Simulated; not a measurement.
# Simulated STM of Ag(100)-(3x1)-P, top site

What would an STM show on Ag(100)-(3x1)-P, top site at several biases?

Calculated with an electronic-structure code; plane-wave DFT, PBEsol, built-in PAW, in the first sound run; inputs show where later runs differ.

**1. Starting point**

The cell holds 13 atoms: 12 Ag and 1 P. Its edges and angles: a = 8.676 Å, b = 2.892 Å, c = 25.705 Å, α = 90.0°, β = 90.0°, γ = 90.0°. Vacuum lies along c.

**2. Relaxing the slab**

The structure is relaxed first, because levels and dipoles at a surface follow the positions of the outer atoms.

Input file input.yaml:

```yaml
crystal:
  lattice:
    - [8.6762002052, 0.0, 0.0]
    - [0.0, 2.8920667351, 0.0]
    - [0.0, 0.0, 25.7049058349]
  atoms:
    - { symbol: Ag, position: [0.16666667, 0.5, 0.3306761773] }
    - { symbol: Ag, position: [0.5, 0.5, 0.3306761773] }
    - { symbol: Ag, position: [0.83333333, 0.5, 0.3306761773] }
    - { symbol: Ag, position: [0.0, 0.0, 0.4102329753] }
    - { symbol: Ag, position: [0.33333333, 0.0, 0.4102329753] }
    - { symbol: Ag, position: [0.66666667, 0.0, 0.4102329753] }
    - { symbol: Ag, position: [0.16666667, 0.5, 0.4897897732] }
    - { symbol: Ag, position: [0.5, 0.5, 0.4897897732] }
    - { symbol: Ag, position: [0.83333333, 0.5, 0.4897897732] }
    - { symbol: Ag, position: [0.0, 0.0, 0.5693465712] }
    - { symbol: Ag, position: [0.33333333, 0.0, 0.5693465712] }
    - { symbol: Ag, position: [0.66666667, 0.0, 0.5693465712] }
    - { symbol: P, position: [0.0, 0.0, 0.6693238227] }
kpoints:
  mp_grid: { grid: [4, 10, 1] }
hamiltonian:
  xc: pbesol
scf:
  occupations: { method: fermi_dirac, width: 0.1 }
  convergence: { dr2_threshold: 1.0e-08 }
efield:
  axis: 3
  dipole_correction: true
  ramp_position: 0.97
  ramp_width: 0.06
relax:
  f_tol: 0.015
  max_steps: 90
  constraints: [{ sites: [0, 1, 2, 3, 4, 5] }]
output:
  write_potential: true
  write_density: true
  volumetric_format: npy
```

Run with:

```sh
$ dft run input.yaml --threads 4 --pin off --max-ram 12288MiB --backend cpu --events-out ev --progress --plain --runs-dir out
```

Numbers of over 12 decimals in the logs are rounded to 6 here.

The program printed:

```text
Engine: dft, aarch64-unknown-linux-gnu
Pseudopotentials: kind: paw
Pseudopotential: Ag, paw, valence charge 19, recommended cutoff 420 eV (normal), Ag.paw
Pseudopotential: P, paw, valence charge 5, recommended cutoff 420 eV (normal), P.paw
Functional definition: PBEsol
  exchange = pbesol_x
  correlation = pbesol_c
Crystal: 13 atoms, lattice volume = 644.991 Å³
Basis set: ecut = 420 eV, 12637 PW (Γ), exchange–correlation on 120×40×360 points (8 copies of the dense FFT grid, shifted against one another)
Bands: 140, of which v1, the nominal top of the filled ones, is band 117 counted from 1 (116 counted from 0)
Symmetry: 4 space group operations
Space group: Pmm2 (ITA 25), of the structure as read, at distance tolerance 8.6e-5 Å
k-points: 18 of 40
Non-local potential: Ag, projectors of the file, l = 0: 3, l = 1: 2, l = 2: 2, l = 3: 1
Non-local potential: P, projectors of the file, l = 0: 2, l = 1: 2, l = 2: 2
PAW form: soft (Blöchl's): semilocal exchange-correlation on the pseudo side does not see the compensation charge
PAW frozen core: Ag, regenerated for the run's functional, and the local potential with it (the file was generated under x = pbe(κ = 0.804, μ = 0.219515), c = pbe(β = 0.066725))
PAW frozen core: P, regenerated for the run's functional, and the local potential with it (the file was generated under x = pbe(κ = 0.804, μ = 0.219515), c = pbe(β = 0.066725))
PAW one-centre angular grid: Ag, 590 points (default); XC on 64 Gauss nodes
PAW one-centre angular grid: P, 110 points (default); XC on 64 Gauss nodes
Initial density: superposition of atomic densities (neutral atoms: chi_scale 0, normalization atom), corrected by the library's trained network
Initial wavefunctions: pseudopotential atomic-orbital guess
Functional: x = pbesol(κ = 0.804, μ = 0.123457), c = pbesol(β = 0.046)
SCF iter   1: F=—  HF=-91001.969415 eV  |F-HF|=—  |Δ(HF+E_count)|=         —  Δρ=5.36e-3  dr2=3.37e-1  ethr=1.77e-3  p=-0.147 e·Å  D=-4.12e-2 V/Å  ΔV_dip=1.06 eV  dr2_dipole=9.29e-2  V_vac-E_F(+/−)=5.34/4.28 eV  ⟨swp⟩=7.9  Hψ=10859  notcnv=0  defer=122
efield: sawtooth ramp at fractional position 0.9700 (set: `efield.ramp_position`, or a place that a band, a saddle search or an elastic batch's reference lends), width 0.0600; the density the first Hamiltonian is built on has a dipole p = -0.147 e·Å; the dipole correction subtracts the counter field D = -4.12e-2 V/Å, which shifts the + side's vacuum level by +1.06 eV against the − side's; the planar-averaged density in the ramp window peaks in size at 6.7e-6 e/Å³
preconditioner: auto → LDOS  [metal: Δε(μ)=0.046 eV  Ē_g=8.633 eV  σ=0.100 eV  W_gap=0.11  n_scr=114 (ndim 8)  ℏωp=17.1 eV  f_vac=0.593  D(μ)=4.28/eV (n_scr^D=22)  β→1.0]
SCF iter   2: F=—  HF=-91002.024003 eV  |F-HF|=—  |Δ(HF+E_count)|=   5.46e-2  Δρ=7.87e-3  dr2=3.26e-1  ethr=1.45e-4  p=-0.124 e·Å  D=-3.49e-2 V/Å  ΔV_dip=0.90 eV  dr2_dipole=9.69e-4  V_vac-E_F(+/−)=5.30/4.40 eV  ⟨swp⟩=2.0  Hψ=5209  notcnv=0  defer=209
SCF iter   3: F=—  HF=-91001.931494 eV  |F-HF|=—  |Δ(HF+E_count)|=   9.25e-2  Δρ=1.68e-3  dr2=1.79e-2  ethr=1.40e-4  p=-0.129 e·Å  D=-3.61e-2 V/Å  ΔV_dip=0.93 eV  dr2_dipole=1.94e-3  V_vac-E_F(+/−)=5.30/4.37 eV  ⟨swp⟩=2.1  Hψ=3680  notcnv=0  defer=209
SCF iter   4: F=—  HF=-91001.927240 eV  |F-HF|=—  |Δ(HF+E_count)|=   4.25e-3  Δρ=3.59e-4  dr2=8.57e-4  ethr=7.70e-6  p=-0.129 e·Å  D=-3.61e-2 V/Å  ΔV_dip=0.93 eV  dr2_dipole=5.19e-5  V_vac-E_F(+/−)=5.29/4.36 eV  ⟨swp⟩=2.0  Hψ=4340  notcnv=0  defer=209
SCF iter   5: F=—  HF=-91001.927035 eV  |F-HF|=—  |Δ(HF+E_count)|=   2.05e-4  Δρ=1.31e-4  dr2=1.06e-4  ethr=3.68e-7  p=-0.129 e·Å  D=-3.61e-2 V/Å  ΔV_dip=0.93 eV  dr2_dipole=3.77e-7  V_vac-E_F(+/−)=5.29/4.36 eV  ⟨swp⟩=2.0  Hψ=4310  notcnv=0  defer=209
SCF iter   6: F=—  HF=-91001.927048 eV  |F-HF|=—  |Δ(HF+E_count)|=   1.27e-5  Δρ=3.01e-5  dr2=4.61e-6  ethr=4.54e-8  p=-0.129 e·Å  D=-3.61e-2 V/Å  ΔV_dip=0.93 eV  dr2_dipole=2.97e-8  V_vac-E_F(+/−)=5.29/4.36 eV  ⟨swp⟩=2.3  Hψ=4298  notcnv=0  defer=209
SCF iter   7: F=—  HF=-91001.926820 eV  |F-HF|=—  |Δ(HF+E_count)|=   2.28e-4  Δρ=1.29e-5  dr2=1.36e-6  ethr=1.98e-9  p=-0.129 e·Å  D=-3.62e-2 V/Å  ΔV_dip=0.93 eV  dr2_dipole=6.04e-8  V_vac-E_F(+/−)=5.29/4.36 eV  ⟨swp⟩=3.1  Hψ=5145  notcnv=0  defer=209
SCF iter   8: F=—  HF=-91001.926821 eV  |F-HF|=—  |Δ(HF+E_count)|=   2.52e-7  Δρ=4.33e-6  dr2=1.47e-7  ethr=5.82e-10  p=-0.129 e·Å  D=-3.62e-2 V/Å  ΔV_dip=0.93 eV  dr2_dipole=2.06e-9  V_vac-E_F(+/−)=5.29/4.36 eV  ⟨swp⟩=2.0  Hψ=4249  notcnv=0  defer=209
SCF iter   9: F=—  HF=-91001.926821 eV  |F-HF|=—  |Δ(HF+E_count)|=   4.50e-8  Δρ=1.62e-6  dr2=1.65e-8  ethr=6.33e-11  p=-0.129 e·Å  D=-3.62e-2 V/Å  ΔV_dip=0.93 eV  dr2_dipole=9.35e-10  V_vac-E_F(+/−)=5.29/4.36 eV  ⟨swp⟩=2.0  Hψ=3797  notcnv=0  defer=209
SCF iter  10: F=-91001.926821 eV  HF=-91001.926821 eV  |F-HF|=3.13e-9  |Δ(HF+E_count)|=   1.05e-8  Δρ=6.15e-7  dr2=2.85e-9  ethr=4.29e-12  p=-0.129 e·Å  D=-3.62e-2 V/Å  ΔV_dip=0.93 eV  dr2_dipole=1.38e-10  V_vac-E_F(+/−)=5.29/4.36 eV  ⟨swp⟩=8.9  Hψ=15173  notcnv=0
SCF 1 converged in 10 iterations: F = -91001.926821 eV  dr2 = 2.85e-9
  greatest PAW one-centre occupation: 1.001 electrons in one spin orbital (limit 2), on the Ag atom at site 9 (counted from 0), in its partial waves of l = 0
relax step   1: F+E_penalty+E_count = -91001.92682057 eV  Δ(F+E_penalty+E_count) = +0.000e0 eV  max|allowed force component| = 1.178e0 eV/Å  Δτ_max = 0.0000 Å  (10 SCF iters, accepted)
Initial density: handed on by an earlier stage of this run
Initial wavefunctions: those handed on with the density
iter 1 solved again at ethr=2.21e-5 eV; its pass at ethr=3.10e-3 eV (dr2=5.15e-2 eV) is discarded
SCF iter   1: F=—  HF=-91002.114928 eV  |F-HF|=—  |Δ(HF+E_count)|=         —  Δρ=2.40e-3  dr2=4.29e-2  ethr=2.21e-5  p=-0.129 e·Å  D=-3.62e-2 V/Å  ΔV_dip=0.93 eV  dr2_dipole=8.28e-4  V_vac-E_F(+/−)=5.28/4.35 eV  ⟨swp⟩=2.0  Hψ=9397  notcnv=0  defer=212
efield: sawtooth ramp at fractional position 0.9700 (set: `efield.ramp_position`, or a place that a band, a saddle search or an elastic batch's reference lends), width 0.0600; the density the first Hamiltonian is built on has a dipole p = -0.129 e·Å; the dipole correction subtracts the counter field D = -3.62e-2 V/Å, which shifts the + side's vacuum level by +0.93 eV against the − side's; the planar-averaged density in the ramp window peaks in size at 7.1e-7 e/Å³
preconditioner: auto → LDOS  [metal: Δε(μ)=0.112 eV  Ē_g=8.746 eV  σ=0.100 eV  W_gap=0.27  n_scr=114 (ndim 8)  ℏωp=17.1 eV  f_vac=0.597  D(μ)=4.02/eV (n_scr^D=22)  β→1.0]
[...]
SCF iter   9: F=-91002.143951 eV  HF=-91002.143951 eV  |F-HF|=4.69e-9  |Δ(HF+E_count)|=   2.26e-8  Δρ=5.86e-7  dr2=3.28e-9  ethr=4.29e-12  p=-0.114 e·Å  D=-3.19e-2 V/Å  ΔV_dip=0.82 eV  dr2_dipole=1.99e-11  V_vac-E_F(+/−)=5.21/4.39 eV  ⟨swp⟩=9.0  Hψ=15779  notcnv=0
SCF 3 converged in 9 iterations: F = -91002.143951 eV  dr2 = 3.28e-9
relax step   3: F+E_penalty+E_count = -91002.14395114 eV  Δ(F+E_penalty+E_count) = -3.882e-2 eV  max|allowed force component| = 2.342e-1 eV/Å  Δτ_max = 0.1931 Å  (9 SCF iters, accepted)
[...]
relax step   4: F+E_penalty+E_count = -91002.14843190 eV  Δ(F+E_penalty+E_count) = -4.481e-3 eV  max|allowed force component| = 1.963e-2 eV/Å  Δτ_max = 0.0444 Å  (8 SCF iters, accepted)
[...]
relax step   5: F+E_penalty+E_count = -91002.14892327 eV  Δ(F+E_penalty+E_count) = -4.914e-4 eV  max|allowed force component| = 1.666e-2 eV/Å  Δτ_max = 0.0213 Å  (7 SCF iters, accepted)
SCF iter   1: F=—  HF=-91002.149308 eV  |F-HF|=—  |Δ(HF+E_count)|=         —  Δρ=1.28e-4  dr2=1.10e-4  ethr=5.26e-7  p=-0.111 e·Å  D=-3.12e-2 V/Å  ΔV_dip=0.80 eV  dr2_dipole=2.71e-6  V_vac-E_F(+/−)=5.19/4.39 eV  ⟨swp⟩=3.1  Hψ=5759  notcnv=0  defer=216
efield: sawtooth ramp at fractional position 0.9700 (set: `efield.ramp_position`, or a place that a band, a saddle search or an elastic batch's reference lends), width 0.0600; the density the first Hamiltonian is built on has a dipole p = -0.111 e·Å; the dipole correction subtracts the counter field D = -3.12e-2 V/Å, which shifts the + side's vacuum level by +0.80 eV against the − side's; the planar-averaged density in the ramp window peaks in size at 6.5e-7 e/Å³
preconditioner: auto → LDOS  [metal: Δε(μ)=0.049 eV  Ē_g=8.832 eV  σ=0.100 eV  W_gap=0.12  n_scr=114 (ndim 8)  ℏωp=17.1 eV  f_vac=0.601  D(μ)=4.01/eV (n_scr^D=22)  β→1.0]
SCF iter   2: F=—  HF=-91002.149321 eV  |F-HF|=—  |Δ(HF+E_count)|=   1.37e-5  Δρ=1.08e-4  dr2=7.57e-5  ethr=4.74e-8  p=-0.112 e·Å  D=-3.13e-2 V/Å  ΔV_dip=0.80 eV  dr2_dipole=1.11e-6  V_vac-E_F(+/−)=5.20/4.39 eV  ⟨swp⟩=2.3  Hψ=4901  notcnv=0  defer=216
SCF iter   3: F=—  HF=-91002.149345 eV  |F-HF|=—  |Δ(HF+E_count)|=   2.37e-5  Δρ=1.78e-5  dr2=1.81e-6  ethr=3.25e-8  p=-0.112 e·Å  D=-3.13e-2 V/Å  ΔV_dip=0.80 eV  dr2_dipole=6.17e-9  V_vac-E_F(+/−)=5.20/4.39 eV  ⟨swp⟩=2.0  Hψ=4026  notcnv=0  defer=216
SCF iter   4: F=—  HF=-91002.149023 eV  |F-HF|=—  |Δ(HF+E_count)|=   3.22e-4  Δρ=1.04e-5  dr2=6.22e-7  ethr=7.77e-10  p=-0.112 e·Å  D=-3.13e-2 V/Å  ΔV_dip=0.80 eV  dr2_dipole=1.74e-9  V_vac-E_F(+/−)=5.20/4.39 eV  ⟨swp⟩=3.0  Hψ=5413  notcnv=0  defer=216
SCF iter   5: F=—  HF=-91002.149023 eV  |F-HF|=—  |Δ(HF+E_count)|=   7.67e-8  Δρ=3.67e-6  dr2=7.57e-8  ethr=2.67e-10  p=-0.112 e·Å  D=-3.13e-2 V/Å  ΔV_dip=0.80 eV  dr2_dipole=2.63e-10  V_vac-E_F(+/−)=5.20/4.39 eV  ⟨swp⟩=2.6  Hψ=3715  notcnv=0  defer=216
SCF iter   6: F=-91002.149023 eV  HF=-91002.149023 eV  |F-HF|=1.08e-9  |Δ(HF+E_count)|=   2.05e-9  Δρ=8.37e-7  dr2=4.48e-9  ethr=4.29e-12  p=-0.112 e·Å  D=-3.13e-2 V/Å  ΔV_dip=0.80 eV  dr2_dipole=7.41e-12  V_vac-E_F(+/−)=5.20/4.39 eV  ⟨swp⟩=7.4  Hψ=16982  notcnv=0
SCF 6 converged in 6 iterations: F = -91002.149023 eV  dr2 = 4.48e-9
relax step   6: F+E_penalty+E_count = -91002.14902336 eV  Δ(F+E_penalty+E_count) = -1.001e-4 eV  max|allowed force component| = 7.902e-4 eV/Å  Δτ_max = 0.0067 Å  (6 SCF iters, accepted)
NSCF: frozen V_eff on 18 k-points
the band table was solved once a step of the walk had ended and its energy, with any forces and stress, was formed, with the checks that follow a solve (13019 applications of the Hamiltonian). They found nothing against the state; the energy, forces and stress were not computed again (output.eigenvalues in the input reference)
WARN: The output density's exchange-correlation potential varies sharply where the density is thin. Do not read a vacuum level from v_tot or v_xc, or from such a field of the output density. On a cell that repeats whose density bears no net charge and no dipole along the vacuum's axis use v_es (v_loc + v_h of the components); under efield.dipole_correction with no amplitude use v_es + v_field, which holds any externa [...]
SCF converged after 6 iterations
Free energy (F): -91002.149023 eV
Harris-Foulkes:  -91002.149023 eV  (|F-HF|=1.08e-9)
Internal energy: -91002.009979 eV  (E = F + TS)
E sigma→0 (E₀):  -91002.079501 eV
Entropy (-TS):   -0.139044 eV (-10.696 meV/atom)
Fermi energy:    2.536313 eV
Dipole field:    D = -0.031309 V/Å  (p = -0.111600 e·Å, saw-weighted, corrected)
Work function:   Φ+ = 5.1958 eV   Φ− = 4.3910 eV
Levels:          The Fermi level and band energies are counted from a zero that moves with the ramp; work functions are not
--- Per-component energies (eV) ---
  E_band       = -6169.195781
  E_kinetic    = 6389.235281
  E_local      = -415863.988751  (includes V_loc(G=0)·N_el)
  E_nonlocal   = 1027.544840
  E_hartree    = 205047.501672
  E_xc         = -2255.329183
  E_vxc        = -2859.796228  (∫ρ·V_xc dr)
  E_paw        = -46572.246191  (= ΣΔE_a)
  E_vpaw       = -4948.400783  (= ΣTr[D̂ρ^β])
  E_aug_tail   = 0.003598  (compensation charges beyond the density's cutoff)
  E_efield     = 0.001747  (sawtooth field / dipole correction)
  E_vefield    = -8.796713  (∫n·V_field dr)
  E_ewald      = 161221.348042
  E_core_change = 3.918965  (= ΣΔE_core)
  E_smearing   = -0.139044  (= −TS)
  E_closure    = -0.000000  (closes the sum)
  Σ components = -91002.149023   (vs F -91002.149023, Δ=0.00e0)
--- Forces (eV/Å), atoms counted from 1 ---
  atom   1  Ag    -0.02753088     0.00000000     0.26579961
  atom   2  Ag     0.00000000     0.00000000     0.26836539
  atom   3  Ag     0.02753088     0.00000000     0.26579961
  atom   4  Ag    -0.00000000     0.00000000    -0.30556803
  atom   5  Ag     0.16138384     0.00000000    -0.24697532
  atom   6  Ag    -0.16138384     0.00000000    -0.24697532
  atom   7  Ag    -0.00013656     0.00000000     0.00011018
  atom   8  Ag    -0.00000000     0.00000000    -0.00056275
  atom   9  Ag     0.00013656     0.00000000     0.00011018
  atom  10  Ag     0.00000000     0.00000000     0.00022956
  atom  11  Ag     0.00079021     0.00000000    -0.00018324
  atom  12  Ag    -0.00079021     0.00000000    -0.00018324
  atom  13  P      0.00000000     0.00000000     0.00006053
  max |Σ_I F_I| component: 2.72e-5 eV/Å
--- Band table (eV; the first three rows and the last of 18) ---
  k-point 0: bands = [... 113 lower, -0.3038, -0.2486, -0.0218, 1.1884, 1.3075, 2.3150, 2.7192, 3.3725, ... 19 higher]
  k-point 1: bands = [... 113 lower, 0.0568, 0.2348, 0.4342, 1.5026, 1.5538, 2.6087, 2.9496, 3.6848, ... 19 higher]
  k-point 2: bands = [... 113 lower, 0.6275, 0.9716, 1.1703, 2.1105, 2.1916, 3.3414, 3.5666, 3.8391, ... 19 higher]
  k-point 17: bands = [... 113 lower, 2.6483, 2.9226, 3.0779, 3.6079, 3.6232, 3.6461, 3.6856, 4.8219, ... 19 higher]
--- Relaxed structure (6 steps of the walk, 6 accepted, 0 SCFs on fresh bases) ---
  F+E_penalty+E_count = -91002.14902336 eV   max|allowed force component| = 7.902e-4 eV/Å
  atoms:
    - { symbol: Ag, position: [0.166667, 0.500000, 0.3306761773] }
    - { symbol: Ag, position: [0.500000, 0.500000, 0.3306761773] }
    - { symbol: Ag, position: [0.833333, 0.500000, 0.3306761773] }
    - { symbol: Ag, position: [0.0, 0.0, 0.4102329753] }
    - { symbol: Ag, position: [0.333333, 0.0, 0.4102329753] }
    - { symbol: Ag, position: [0.666667, 0.0, 0.4102329753] }
    - { symbol: Ag, position: [0.168408, 0.500000, 0.486906] }
    - { symbol: Ag, position: [0.500000, 0.500000, 0.490776] }
    - { symbol: Ag, position: [0.831592, 0.500000, 0.486906] }
    - { symbol: Ag, position: [-3.3260391594512746e-18, 0.0, 0.562605] }
    - { symbol: Ag, position: [0.329943, 0.0, 0.567193] }
    - { symbol: Ag, position: [0.670057, 0.0, 0.567193] }
    - { symbol: P, position: [-8.198954909488666e-18, 0.0, 0.652706] }
```

It took 4.6 min on 4 threads of Arm Neoverse V1, shared host; peak memory 2.4 GiB; 18 min of CPU time.

The steps of the relaxation:

| step | energy less that of the first step (eV) | largest force component (eV/Å) |
| --- | --- | --- |
| 1 | 0.0000 | 1.1784 |
| 2 | -0.1783 | 0.5097 |
| 3 | -0.2171 | 0.2342 |
| 4 | -0.2216 | 0.0196 |
| 5 | -0.2221 | 0.0167 |
| 6 | -0.2222 | 0.0008 |

Forces are held to the 4 operations that the run works with; a distortion that breaks them can't arise in this run.

The atoms that moved most (Å):

| atom | dx | dy | dz | length |
| --- | --- | --- | --- | --- |
| P13 | 0.000 | 0.000 | -0.427 | 0.427 |
| Ag10 | 0.000 | 0.000 | -0.173 | 0.173 |
| Ag9 | -0.015 | 0.000 | -0.074 | 0.076 |
| Ag7 | 0.015 | 0.000 | -0.074 | 0.076 |
| Ag11 | -0.029 | 0.000 | -0.055 | 0.063 |
| Ag12 | 0.029 | 0.000 | -0.055 | 0.063 |
| Ag8 | 0.000 | 0.000 | 0.025 | 0.025 |

This step gave:

```yaml
energy_at_zero_smearing: -91002.0795 eV
work_function_upper_face: 5.196 eV
work_function_lower_face: 4.391 eV
dipole_along_the_normal: -0.1116 e·Å
step_between_the_vacuum_levels: 0.8048 eV
```

The relaxation took 6 steps and lowered the energy by 0.22 eV; the largest force on the free atoms ends at 7.9e-4 eV/Å.

The work function of the upper face is 5.20 eV.

(Continued in part 2 of 3.)

[Logs are printed without paths, hosts, clocks, repeated set-up lines and the standing remarks that a program may print on its own settings, such as how far it seeks lower states.]

[Hosts, paths, dates, database ids (printed as entryN), source tags and the programs' standing remarks are cut or masked in the printed files.]
